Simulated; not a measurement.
# Simulated STM of Pd(331)

Wanted: filled- and empty-state images of Pd(331).

Method: plane-wave DFT, PBE, built-in PAW, in the first sound run; inputs show where later runs differ.

Report form: the programs' logs are mostly left out.

### Step 1. The starting structure

The cell holds 11 atoms: 11 Pd. Cell: a = 2.751 Å, b = 6.151 Å, c = 25.924 Å, α = 90.0°, β = 90.0°, γ = 102.9°. Vacuum lies along c.

### Step 2. Relaxing the slab

The structure is relaxed first, because levels and dipoles at a surface follow the positions of the outer atoms.

input.yaml

```yaml
crystal:
  lattice:
    - [2.75064538, 0.0, 0.0]
    - [-1.37532269, 5.99489262, 0.0]
    - [0.0, 0.0, 25.9242720476]
  atoms:
    - { symbol: Pd, position: [0.05263158, 0.10526316, 0.327878059] }
    - { symbol: Pd, position: [0.73684211, 0.47368421, 0.3623024472] }
    - { symbol: Pd, position: [0.42105263, 0.84210526, 0.3967268354] }
    - { symbol: Pd, position: [0.10526316, 0.21052632, 0.4311512236] }
    - { symbol: Pd, position: [0.78947368, 0.57894737, 0.4655756118] }
    - { symbol: Pd, position: [0.47368421, 0.94736842, 0.5] }
    - { symbol: Pd, position: [0.15789474, 0.31578947, 0.5344243882] }
    - { symbol: Pd, position: [0.84210526, 0.68421053, 0.5688487764] }
    - { symbol: Pd, position: [0.52631579, 0.05263158, 0.6032731646] }
    - { symbol: Pd, position: [0.21052632, 0.42105263, 0.6376975528] }
    - { symbol: Pd, position: [0.89473684, 0.78947368, 0.672121941] }
kpoints:
  mp_grid: { grid: [10, 5, 1] }
hamiltonian:
  xc: pbe
scf:
  occupations: { method: fermi_dirac, width: 0.1 }
  convergence: { dr2_threshold: 1.0e-08 }
efield:
  axis: 3
  dipole_correction: true
  ramp_position: 0.97
  ramp_width: 0.06
relax:
  f_tol: 0.015
  max_steps: 90
  constraints: [{ sites: [0, 1, 2] }]
output:
  write_potential: true
  write_density: true
  volumetric_format: npy
```

The run is started by

```bash
$ dft run input.yaml --threads 4 --pin off --max-ram 6144MiB --backend cpu --events-out ev --progress --plain --runs-dir out
```

Elapsed: 5.1 min, on 4 threads of Arm Neoverse N1, shared host; peak memory 1.8 GiB.

Step by step:

```tsv
step	energy less that of the first step (eV)	largest force component (eV/Å)
1	0.0000	0.5741
2	-0.0922	0.0505
3	-0.0957	0.0167
4	-0.0960	0.0037
```

The atoms that moved most (Å):

```tsv
atom	dx	dy	dz	length
Pd9	0.002	0.091	0.220	0.238
Pd10	0.002	0.041	0.213	0.217
Pd8	0.002	0.058	0.134	0.146
Pd11	0.001	0.034	0.127	0.132
Pd7	0.001	0.035	0.126	0.130
Pd6	0.001	0.039	0.101	0.109
Pd5	0.000	0.035	0.075	0.082
Pd4	0.000	0.009	0.054	0.055
```

Numbers from this step:

- energy at zero smearing: -76698.1529 eV
- work function, upper face: 4.912 eV
- dipole along the normal: -0.001215 e·Å

The relaxation took 4 steps and lowered the energy by 0.096 eV; the largest force on the free atoms ends at 0.0037 eV/Å.

The work function of the upper face is 4.91 eV.

### Step 3. Images and spectra

This step: plane-wave DFT, PBE, built-in PAW; Tersoff-Hamann images.

In the Tersoff-Hamann model the current follows the density of the states between the Fermi level and the bias, at the tip's place. That density is a faint tail, so the mesh is dense, empty bands are added and converged tightly, and narrow windows give the spectrum.

input.yaml

```yaml
crystal:
  lattice:
    - [2.75064538, 0.0, 0.0]
    - [-1.37532269, 5.99489262, 0.0]
    - [0.0, 0.0, 25.9242720476]
  atoms:
    - { symbol: Pd, position: [0.05263158, 0.10526316, 0.327878059] }
    - { symbol: Pd, position: [0.736842105, 0.47368421, 0.3623024472] }
    - { symbol: Pd, position: [0.42105263, 0.84210526, 0.3967268354] }
    - { symbol: Pd, position: [0.1060144802, 0.2120967174, 0.4332341149] }
    - { symbol: Pd, position: [0.7925330259, 0.5847078424, 0.4684521048] }
    - { symbol: Pd, position: [0.4772557845, 0.9538834901, 0.5039140723] }
    - { symbol: Pd, position: [0.1612885707, 0.3215976951, 0.5392704167] }
    - { symbol: Pd, position: [0.847597516, 0.6938730468, 0.5740168541] }
    - { symbol: Pd, position: [0.5345721773, 0.0678345654, 0.6117612753] }
    - { symbol: Pd, position: [0.2145527901, 0.4279450473, 0.6459017831] }
    - { symbol: Pd, position: [0.8979865697, 0.7951598091, 0.6770359048] }
kpoints:
  mp_grid: { grid: [22, 10, 1] }
hamiltonian:
  xc: pbe
scf:
  occupations: { method: fermi_dirac, width: 0.05 }
  convergence: { dr2_threshold: 1.0e-09 }
  n_extra_bands: 23
efield:
  axis: 3
  dipole_correction: true
  ramp_position: 0.97
  ramp_width: 0.06
output:
  band_densities:
    - { e_range: [-0.3, 0] }
    - { e_range: [-1.0, 0] }
    - { e_range: [-2.0, 0] }
    - { e_range: [0, 0.3] }
    - { e_range: [0, 1.0] }
    - { e_range: [0, 2.0] }
    - { e_range: [-2.0, -1.8] }
    - { e_range: [-1.8, -1.6] }
    - { e_range: [-1.6, -1.4] }
    - { e_range: [-1.4, -1.2] }
    - { e_range: [-1.2, -1.0] }
    - { e_range: [-1.0, -0.8] }
    - { e_range: [-0.8, -0.6] }
    - { e_range: [-0.6, -0.4] }
    - { e_range: [-0.4, -0.2] }
    - { e_range: [-0.2, 0.0] }
    - { e_range: [0.0, 0.2] }
    - { e_range: [0.2, 0.4] }
    - { e_range: [0.4, 0.6] }
    - { e_range: [0.6, 0.8] }
    - { e_range: [0.8, 1.0] }
    - { e_range: [1.0, 1.2] }
    - { e_range: [1.2, 1.4] }
    - { e_range: [1.4, 1.6] }
    - { e_range: [1.6, 1.8] }
    - { e_range: [1.8, 2.0] }
  band_residual_tolerance: 0.0001
  dos: { projected: true, e_range: [-5, 4] }
  write_potential: true
  write_density: true
  volumetric_format: npy
```

It took 9.1 min on 4 threads; peak memory 5.5 GiB; 36 min of CPU time.

This step gave:

```
energy at zero smearing   : -76698.0945 eV
work function, upper face : 4.934 eV
dipole along the normal   : -0.001205 e·Å
decay constant at -0.3 V  : 1.258 Å⁻¹
decay constant at -1 V    : 1.271 Å⁻¹
decay constant at -2 V    : 1.299 Å⁻¹
decay constant at +0.3 V  : 1.231 Å⁻¹
decay constant at +1 V    : 1.100 Å⁻¹
decay constant at +2 V    : 0.9948 Å⁻¹
```

Tip height over the top atom over a1 and a2. Constant current at the density 1.149e-04 e/Å^3, sample bias +0.3 V.

Ten even steps from '0' (1.78 Å) to '9' (2.87 Å):
```
88777776666666777778
88888877777777888888
99998888777888899999
99999888888889999999
99999888888899999999
99998888888899999999
99888888888889999999
88887777778888889988
77777666777777888888
66666666666667777776
55555555555555555555
44444444444444444444
33333333333333333333
22222222222221112222
11222211111111111111
11111111100000000011
11111110000000000000
11111100000000000001
11111111100000001111
33333222221111222223
44444443333333334444
66665555444444555566
77777666655566667777
```
Columns: a1 from 0 to 0.95; rows upwards: a2 from 0 to 0.978.

Tip height over the top atom over a1 and a2. Constant current at the density 3.010e-06 e/Å^3, sample bias +0.3 V.

Ten even steps from '0' (3.54 Å) to '9' (4.24 Å):
```
87777777777777777777
88888888888888888888
99999988888889999999
99999999999999999999
99999999999999999999
99999999999999999999
99999999999999999999
88888888888888999999
88877777778888888888
77776666677777777777
66555555556666666666
44444444444444444444
33333333333333333333
22222222222222222222
11111111110000000011
00000000000000000000
00000000000000000000
00110000000000000000
22222211111111111112
33333333322222233333
44444444444444444444
66666655555555556666
77777776666666777777
```
Columns: a1 from 0 to 0.95; rows upwards: a2 from 0 to 0.978.

Tip height over the top atom over a1 and a2. Constant current at the density 2.688e-05 e/Å^3, sample bias +1 V.

Values in Å, 12 rows by 16 columns, each cell a mean:
```
4.09 4.09 4.08 4.08 4.08 4.08 4.07 4.07 4.07 4.07 4.08 4.08 4.08 4.08 4.09 4.09
4.17 4.16 4.16 4.16 4.16 4.15 4.15 4.15 4.15 4.15 4.16 4.16 4.16 4.16 4.17 4.17
4.19 4.19 4.19 4.19 4.18 4.18 4.18 4.18 4.18 4.18 4.19 4.19 4.19 4.19 4.19 4.19
4.17 4.17 4.16 4.16 4.16 4.16 4.16 4.16 4.16 4.17 4.17 4.17 4.17 4.17 4.17 4.17
4.10 4.10 4.09 4.09 4.09 4.09 4.09 4.09 4.09 4.10 4.10 4.10 4.10 4.10 4.10 4.10
3.99 3.99 3.98 3.98 3.98 3.98 3.98 3.98 3.99 3.99 3.99 3.99 3.99 3.99 3.99 3.99
3.85 3.85 3.85 3.85 3.85 3.85 3.85 3.85 3.86 3.86 3.86 3.86 3.86 3.86 3.86 3.86
3.74 3.74 3.74 3.74 3.74 3.74 3.74 3.74 3.74 3.74 3.74 3.74 3.74 3.74 3.74 3.74
3.68 3.68 3.68 3.68 3.68 3.68 3.68 3.68 3.68 3.68 3.68 3.68 3.68 3.68 3.68 3.68
3.73 3.73 3.73 3.73 3.73 3.72 3.72 3.72 3.72 3.72 3.72 3.72 3.72 3.72 3.72 3.73
3.85 3.85 3.85 3.85 3.85 3.85 3.84 3.84 3.84 3.84 3.84 3.84 3.85 3.85 3.85 3.85
4.00 4.00 3.99 3.99 3.99 3.99 3.98 3.98 3.98 3.98 3.98 3.99 3.99 3.99 3.99 4.00
```
Columns: a1 from 0 to 0.95; rows upwards: a2 from 0 to 0.978.

Tip height over the top atom over a1 and a2. Constant current at the density 1.765e-05 e/Å^3, sample bias -2 V.

Values in Å, 12 rows by 16 columns, each cell a mean:
```
4.09 4.09 4.09 4.08 4.08 4.08 4.08 4.07 4.07 4.08 4.08 4.08 4.08 4.09 4.09 4.09
4.17 4.17 4.17 4.16 4.16 4.16 4.16 4.16 4.16 4.16 4.16 4.16 4.17 4.17 4.17 4.17
4.20 4.19 4.19 4.19 4.19 4.18 4.18 4.18 4.18 4.19 4.19 4.19 4.19 4.20 4.20 4.20
4.17 4.17 4.16 4.16 4.16 4.16 4.16 4.16 4.16 4.16 4.17 4.17 4.17 4.17 4.17 4.17
4.09 4.09 4.09 4.09 4.09 4.09 4.09 4.09 4.09 4.09 4.09 4.10 4.10 4.10 4.10 4.10
3.98 3.98 3.97 3.97 3.97 3.97 3.97 3.97 3.98 3.98 3.98 3.98 3.98 3.98 3.98 3.98
3.84 3.84 3.84 3.84 3.84 3.84 3.84 3.84 3.84 3.84 3.84 3.84 3.84 3.84 3.84 3.84
3.72 3.72 3.72 3.72 3.72 3.72 3.72 3.72 3.71 3.71 3.71 3.71 3.71 3.71 3.71 3.72
3.66 3.66 3.66 3.66 3.66 3.65 3.65 3.65 3.65 3.65 3.65 3.65 3.65 3.65 3.65 3.65
3.70 3.71 3.71 3.70 3.70 3.70 3.70 3.69 3.69 3.69 3.69 3.69 3.69 3.70 3.70 3.70
3.84 3.84 3.84 3.84 3.84 3.83 3.83 3.83 3.83 3.83 3.83 3.83 3.83 3.84 3.84 3.84
4.00 3.99 3.99 3.99 3.99 3.99 3.98 3.98 3.98 3.98 3.98 3.98 3.99 3.99 3.99 3.99
```
Columns: a1 from 0 to 0.95; rows upwards: a2 from 0 to 0.978.

Density over a1 and a2. Constant height 4 Å over the top atom, sample bias +1 V.

Ten even steps from '0' (1.40 × 1e-5 e/Å³) to '9' (4.25 × 1e-5 e/Å³):
```
55555555555555555555
77777776666667777777
88888888888888888888
99999998888999999999
99999999999999999999
99999999999999999999
99999888889999999999
88888888888888888888
77666666666777777777
55555555555555555555
44444444444444444444
33333333333333333333
11111111122222222222
11111111111111111111
00000000000000000000
00000000000000000000
00000000000000000000
00000000000000000000
00000000000000000000
11111111111111111111
22222222222222222222
33333333333333333333
55555444444444445555
```
Columns: a1 from 0 to 0.95; rows upwards: a2 from 0 to 0.978.

The local density of states 4 A over the top atom by energy, zero at the Fermi level; values in e/(Å³ eV):

```tsv
energy (eV)	mean over the cell	over Pd (atom 11)
-1.90	2.0e-6	2.8e-6
-1.70	3.9e-6	5.7e-6
-1.50	6.3e-6	1.0e-5
-1.30	4.5e-6	7.0e-6
-1.10	4.8e-6	8.1e-6
-0.90	9.9e-6	1.5e-5
-0.70	1.3e-5	2.3e-5
-0.50	1.6e-5	2.7e-5
-0.30	1.7e-5	3.0e-5
-0.10	1.2e-5	2.4e-5
0.10	1.2e-5	2.3e-5
0.30	1.9e-5	3.2e-5
0.50	3.5e-5	5.5e-5
0.70	2.8e-5	4.3e-5
0.90	4.0e-5	5.9e-5
1.10	2.2e-5	3.2e-5
1.30	3.7e-5	5.8e-5
1.50	3.9e-5	6.1e-5
1.70	3.8e-5	6.2e-5
1.90	2.0e-4	3.0e-4
```

States from -0.3 to 0 eV. The planar mean of the window's density by height over the top atom:

```tsv
height over the top atom (Å)	planar mean of the window's density (e/Å³)
1.50	0.00203
1.75	0.00108
2.00	5.6e-4
2.25	3.0e-4
2.50	1.6e-4
2.75	8.6e-5
3.00	4.6e-5
3.25	2.5e-5
3.50	1.3e-5
3.75	7.0e-6
4.00	3.7e-6
4.25	2.0e-6
4.50	1.1e-6
4.75	5.6e-7
5.00	3.0e-7
5.25	1.6e-7
5.50	8.5e-8
5.75	4.6e-8
6.00	2.4e-8
6.25	1.3e-8
6.50	7.1e-9
6.75	3.8e-9
```

Projected DOS per atom over height of the atomic layer and energy from the Fermi level. Layers: Pd Pd Pd Pd Pd Pd Pd Pd Pd Pd Pd from below.

Values in states/eV, 22 rows by 11 columns, each cell a mean:
```
0.01 0.01 0.01 0.02 0.02 0.02 0.02 0.01 0.01 0.01 0.01
0.02 0.02 0.02 0.02 0.02 0.03 0.02 0.02 0.02 0.02 0.02
0.02 0.02 0.02 0.02 0.02 0.02 0.02 0.02 0.02 0.02 0.02
0.02 0.02 0.03 0.03 0.03 0.03 0.03 0.03 0.03 0.02 0.02
0.03 0.04 0.04 0.03 0.04 0.04 0.04 0.03 0.04 0.04 0.03
0.04 0.04 0.05 0.04 0.05 0.05 0.05 0.04 0.05 0.04 0.04
0.05 0.05 0.05 0.05 0.05 0.06 0.06 0.05 0.05 0.05 0.05
0.07 0.07 0.07 0.07 0.07 0.07 0.07 0.07 0.07 0.07 0.07
0.12 0.13 0.12 0.14 0.12 0.12 0.12 0.14 0.13 0.15 0.13
1.72 1.76 1.77 1.77 1.77 1.85 1.76 1.76 1.75 1.71 1.73
2.97 2.68 2.25 2.31 1.93 2.30 2.00 2.24 2.20 2.69 2.74
3.00 2.62 1.70 1.70 1.74 1.45 1.72 1.73 1.70 2.57 2.84
2.66 2.07 1.70 1.67 1.85 1.94 1.86 1.72 1.66 2.08 2.47
2.65 2.04 1.93 1.55 1.62 1.54 1.62 1.58 1.97 2.08 2.60
2.67 2.18 1.88 1.85 1.79 1.65 1.79 1.80 1.87 2.10 2.55
2.49 2.64 2.26 2.27 2.55 2.49 2.51 2.24 2.23 2.52 2.55
1.59 1.79 2.07 1.85 1.92 2.26 1.89 1.94 1.89 1.74 1.58
1.87 1.92 2.21 1.60 1.73 1.71 1.83 1.64 2.22 1.84 1.96
1.04 1.62 1.64 1.72 1.44 1.10 1.38 1.66 1.71 1.60 1.24
0.86 1.45 2.11 2.45 1.92 1.92 1.93 2.38 2.08 1.59 1.05
0.40 0.94 1.78 2.23 2.35 2.31 2.30 2.23 1.90 1.12 0.54
0.13 0.28 0.66 0.98 1.34 1.42 1.37 1.03 0.77 0.33 0.18
```
Columns: height of the atomic layer (Å) from 8.5 to 17.6 (not evenly spaced); rows upwards: energy from the Fermi level (eV) from -4.97 to 3.92.

Band density in the cb plane at fractional x = 0.106, with atoms of Pd within 0.2 Å of it.

Values in Å⁻³, 9 rows by 16 columns, each cell a mean:
```
0.00 0.02 0.02 0.02 0.01 0.00 0.03 0.01 0.01 0.01 0.03 0.06 0.01 0.00 0.00 0.00
0.00 0.00 0.00 0.04 0.04 0.00 0.01 0.01 0.05 0.01 0.09 0.16 0.02 0.00 0.00 0.00
0.00 0.00 0.00 0.02 0.02 0.03 0.01 0.02 0.12 0.02 0.03 0.06 0.01 0.00 0.00 0.00
0.00 0.00 0.01 0.01 0.00 0.05 0.02 0.01 0.03 0.01 0.03 0.01 0.00 0.00 0.00 0.00
0.00 0.00 0.02 0.02 0.00 0.01 0.01 0.04 0.01 0.06 0.24 0.03 0.00 0.00 0.00 0.00
0.00 0.00 0.01 0.01 0.04 0.03 0.03 0.30 0.09 0.08 0.29 0.04 0.00 0.00 0.00 0.00
0.00 0.04 0.05 0.01 0.28 0.23 0.04 0.31 0.09 0.01 0.05 0.01 0.00 0.00 0.00 0.00
0.01 0.18 0.33 0.02 0.26 0.19 0.01 0.03 0.01 0.01 0.00 0.00 0.00 0.00 0.00 0.00
0.01 0.14 0.25 0.01 0.03 0.02 0.01 0.00 0.00 0.01 0.00 0.01 0.00 0.00 0.00 0.00
```
Columns run along c (16.0 Å, from fractional 0.25 to 0.87 of the cell), rows up along b (6.2 Å). Atoms in or near the plane, at fractional coordinates: Pd at (0.33, 0.11), Pd at (0.43, 0.21), Pd at (0.54, 0.32).

Band density in the cb plane at fractional x = 0.106, with atoms of Pd within 0.2 Å of it.

Ten steps, logarithmic in the rise over the least value, from '0' (0.0 Å⁻³) to '9' (1.7 Å⁻³), each cell a mean:
```
00134553112211012343210112112344421000000000
00112221134431012343212221114677532000000000
00001111245542011222124442125788642100000000
00000011245532122111246653124777642100000000
00000111223322344311246664113455431000000000
00000122222112455421135553111223211000000000
00001233332102455421122321244322110000000000
00001234432101233211221112577653110000000000
00001123332111111124554203799874210000000000
00001112221133311136886413689974210000000000
00112211111467642258998512578763200000000000
00134554213689863247887411245432100000000000
01257887423699863135675210112211000000000000
01368999622578852112332111111110000000000000
01368998621356531111110112211111100000000000
01357886410122211222100122221122210000000000
```
Columns run along c (16.0 Å, from fractional 0.25 to 0.87 of the cell), rows up along b (6.2 Å). Atoms in or near the plane, at fractional coordinates: Pd at (0.33, 0.11), Pd at (0.43, 0.21), Pd at (0.54, 0.32).

Band density in the cb plane at fractional x = 0.106, with atoms of Pd within 0.2 Å of it.

Ten steps, logarithmic in the rise over the least value, from '0' (0.0 Å⁻³) to '9' (2.9 Å⁻³), each cell a mean:
```
00134554222221112343211122222454321000000000
00012222234432112343222221124677532000000000
00001112345542112232234442125788642100000000
00000012345532222222246664225777642000000000
00000112233322344321246764213555431000000000
00000123322222455421245553212333211000000000
00001234432112455421123322344332110000000000
00001234442112333322222112577653210000000000
00001233432111222124654213799874210000000000
00011222222234321246886423789974210000000000
00112222112467642258998522578753100000000000
00134554213689863247887421245532100000000000
01247887423699863235675311122221000000000000
01368998633578853112343212211111000000000000
01368998621356532111111123221111100000000000
01247887421123222232210123321222210000000000
```
Columns run along c (16.0 Å, from fractional 0.25 to 0.87 of the cell), rows up along b (6.2 Å). Atoms in or near the plane, at fractional coordinates: Pd at (0.33, 0.11), Pd at (0.43, 0.21), Pd at (0.54, 0.32).

By hand: a state at energy E under a flat barrier decays with κ = 0.512 √(barrier in eV) Å⁻¹. For the window at +0.3 V the mean barrier is 4.93 − (+0.15) = 4.78 eV, so κ = 1.12 Å⁻¹ for states at the zone centre; the fit gives 1.23 Å⁻¹. It is larger, as for states with momentum along the surface, which decay faster.

Over the biases and setpoints the corrugation runs from 0.53 to 1.2 Å.

### Step 4. The same run with other settings

A run with a changed input: it repeats the earlier run that gave the images with kpoints.mp_grid.grid from [22, 10, 1] to [6, 3, 1]; its output block differs too.

input.yaml, the sections that differ from step 3:

```yaml
kpoints:
  mp_grid: { grid: [6, 3, 1] }
output:
  band_densities: [{ e_range: [-1.0, 0] }, { e_range: [0, 1.0] }]
  write_potential: true
  write_density: true
  volumetric_format: npy
# crystal, hamiltonian, scf, efield: as in step 3
```

It took 43 s on 4 threads; peak memory 1.4 GiB; 2.8 min of CPU time.

```tsv
quantity	this run	earlier run	difference
work function, upper face (eV)	4.914	4.934	-0.020
dipole along the normal (e·Å)	-0.001019	-0.001205	1.9e-4
decay constant at -1 V (Å⁻¹)	1.273	1.271	0.0018
corrugation at -1 V, setpoint from 2.5 Å (Å)	1.015	1.026	-0.011
decay constant at +1 V (Å⁻¹)	1.104	1.100	0.0035
corrugation at +1 V, setpoint from 2.5 Å (Å)	0.8708	0.9586	-0.088
```

What moves beyond 0.01 in its unit (for the dipole 0.5 % and 5e-5 e·Å, for corrugations under 0.1 Å a tenth of their size): corrugation at +1 V, setpoint from 2.5 Å (-0.0878 Å), dipole along the normal (+0.000185 e·Å), work function, upper face (-0.0202 eV) and corrugation at -1 V, setpoint from 2.5 Å (-0.011 Å).

The change shows in the results, which are not taken further.

### Step 5. Varying the input

An input spoilt on purpose, to show how the run answers: it repeats the earlier run that gave the images with efield.amplitude to 5.0, and scf.max_iter set to 100; its output block differs too.

input.yaml, as its differences from that of step 4:

```diff
@@ -18,3 +18,3 @@
 kpoints:
-  mp_grid: { grid: [6, 3, 1] }
+  mp_grid: { grid: [22, 10, 1] }
 hamiltonian:
@@ -25,2 +25,3 @@
   n_extra_bands: 23
+  max_iter: 100
 efield:
@@ -30,2 +31,3 @@
   ramp_width: 0.06
+  amplitude: 5.0
 output:
```

Wall time 10 min (4 threads); peak memory 3.8 GiB.

Residual by cycle:

cycle, log10 residual and a bar from the least value:
```
        1        2.8 ##############################
        3        1.7 ###########################
        4        1.2 ##########################
        6        1.3 ##########################
        8       -0.6 #####################
       10       -1.7 ##################
       11       -2.6 ################
       13       -4.3 ############
       15       -5.5 #########
       17       -7.4 ####
       18       -7.7 ###
       20       -8.8
```

The run was cut off at its time limit.

After 20 cycles the residual stands at 1.6e-9.

The fault put into the input: a field far too strong.

### Step 6. What came out

```json
{
  "work function": "4.93 eV",
  "filled states, sample bias -0.3 V, setpoint the mean density at 2.5 Å": "corrugation 1.2 Å, highest over Pd",
  "filled states, sample bias -0.3 V, setpoint the mean density at 4 Å": "corrugation 0.69 Å, highest over Pd",
  "filled states, sample bias -1 V, setpoint the mean density at 2.5 Å": "corrugation 1.0 Å, highest over Pd",
  "filled states, sample bias -1 V, setpoint the mean density at 4 Å": "corrugation 0.59 Å, highest over Pd",
  "filled states, sample bias -2 V, setpoint the mean density at 2.5 Å": "corrugation 0.93 Å, highest over Pd",
  "filled states, sample bias -2 V, setpoint the mean density at 4 Å": "corrugation 0.56 Å, highest over Pd",
  "empty states, sample bias +0.3 V, setpoint the mean density at 2.5 Å": "corrugation 1.1 Å, highest over Pd",
  "empty states, sample bias +0.3 V, setpoint the mean density at 4 Å": "corrugation 0.70 Å, highest over Pd",
  "empty states, sample bias +1 V, setpoint the mean density at 2.5 Å": "corrugation 0.96 Å, highest over Pd",
  "empty states, sample bias +1 V, setpoint the mean density at 4 Å": "corrugation 0.53 Å, highest over Pd",
  "empty states, sample bias +2 V, setpoint the mean density at 2.5 Å": "corrugation 0.98 Å, highest over Pd",
  "empty states, sample bias +2 V, setpoint the mean density at 4 Å": "corrugation 0.57 Å, highest over Pd"
}
```

**Reading.** The bright spots lie over Pd in the filled states and over Pd in the empty states, with corrugations from 0.53 to 1.2 Å. Between 3 and 5 Å the density falls as exp(−2κz) with κ from 0.99 to 1.30 Å⁻¹, so the current drops by a factor of 7.3 to 13 per ångström. On this stepped face the corrugation is mostly the profile of the step. The Tersoff-Hamann model takes an s-wave tip and leaves out forces between tip and sample. Images nearer than 3 Å are at the edge of what it can describe. The in-plane cell was held at the value typed in, not relaxed. Spin-orbit coupling is left out, which matters for the bands of elements this heavy.

[Logs are printed without paths, hosts, clocks, repeated set-up lines and the standing remarks that a program may print on its own settings, such as how far it seeks lower states.]

[Hosts, paths, dates, database ids (printed as entryN), source tags and the programs' standing remarks are cut or masked in the printed files.]
